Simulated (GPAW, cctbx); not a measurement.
## CO2: what bonding does to one electron reflection, worked out

CO2, P4_2/mnm (no. 136), a = 5.1542 Å, b = 5.1542 Å, c = 2.1438 Å, α = 90.00°, β = 90.00°, γ = 90.00°.

```csv
atom,mult.,x,y,z
O1,4,0.3627,0.3627,0
C1,2,0,0,0
```

The structure was built from the rutile structure type, with a starting volume within about 10 % of a database entry's, and then relaxed; it need not be the stable form.

A DFT run (GPAW, PBE, 550 eV, 9×4×4 k-points (along the axes of the calculation cell), Fermi–Dirac width 0.05 eV) gives the static X-ray structure factor of 210 as 16.552 e for the conventional cell; superposed free atoms give 15.929 e. **Problem.** Find the Fourier component V of the crystal potential and the two-beam extinction distance at 300 kV in both cases, then the holographic phase shift per nanometre.

## 1. Geometry

The cell volume is Ω = 56.95 Å³ and d(210) = 2.3050 Å, so g = 1/d = 0.4338 Å⁻¹.

## 2. The nuclei

Electrons feel nuclei as well as electrons, so the nuclear charges are summed with the same phases.

Phase sums Σ exp(2πi h·x), turned so that the total is real and positive: O +3.002, C 0.000. Then F_Z = 8 × (+3.002) + 6 × (0.000) = 24.02 e. The electron term has the same sign for this reflection.

## 3. Mott–Bethe

Poisson's equation, term by term, gives V = (e/4πε₀)(F_Z − F)/(πΩg²), with e/4πε₀ = 14.3996 V Å.

The prefactor is 14.3996 × 2.3050²/(π × 56.95) = 0.42759 V per electron. Free atoms: (24.02 − 15.929) × 0.42759 = 3.459 V. Crystal: (24.02 − 16.552) × 0.42759 = 3.193 V. F changes by +3.91 % and V by -7.7 %: the same 0.62 e is measured against F_Z − F = 8.1 e in place of F = 15.9 e.

## 4. Extinction distance

In the two-beam case ξ = 1/(λU) with U = 2γm₀eV/h², that is ξ = 150.41 V Å²/(γλV).

At 300 kV, λ = 0.01969 Å and γ = 1.5871. Free atoms: ξ = 1392 Å. Crystal: ξ = 1508 Å. The thickness fringes go as sin²(πt/ξ), so the two patterns slip by a quarter of a period when t|1/ξ₁ − 1/ξ₀| = 1/4, at t ≈ 452 nm. Thermal motion, absorption and many-beam coupling, left out here, change a real pattern.

## 5. Phase shift

A slab run (normal [100], unrelaxed) gives a mean inner potential of 11.10 V; free atoms give 11.37 V. The phase shift is φ = C_E V₀ t, with C_E = (2π/λE)(E + m₀c²)/(E + 2m₀c²).

C_E = 6.526 × 10⁻³ rad/(V nm). The shift is 0.0724 rad/nm in the crystal and 0.0742 rad/nm for free atoms. A sample 50 nm thick gives φ = 3.62 rad; read with the free-atom value it would seem 48.8 nm thick.

## 6. Answer

V(210) is 3.19 V against 3.46 V, and ξ is 1508 against 1392 Å. The phase shift is 0.072 rad/nm, and free atoms would misjudge a thickness by -2 %. Limits: static atoms, two beams; the cell was relaxed below the cutoff at which stress converges for N, O or F.

Wall times in the study that this comes from, which may hold more runs than are used here (CO2), on shared hosts:

| program | run | level | atoms | k-mesh | cutoff | hardware | wall time |
| --- | --- | --- | --- | --- | --- | --- | --- |
| GPAW | relaxation | PBE | 6 | 5×3×3 | 670 eV | 4 MPI ranks of Arm Neoverse N1 | 2.1 min |
| GPAW | SCF and density | PBE | 6 | 9×4×4 | 550 eV | 4 MPI ranks of Arm Neoverse N1 | 15 s |
| cctbx | structure factors | – | – | – | – | 1 thread of Arm Neoverse N1 | 0.48 s |
| GPAW | slab of the crystal | PBE | – | 8×4×1 | 550 eV | 4 MPI ranks of Arm Neoverse N1 | 54 s |

Each time is that of one step. Some steps read the files of earlier runs, which need not all be listed here.

[Outputs are excerpts: Python notices, other lines and further rows are left out; steps that failed or that the build refused (PBEsol, TPSS) are not shown.]

[Logs are printed without paths, hosts, clocks, repeated set-up lines and the standing remarks that a program may print on its own settings, such as how far it seeks lower states.]
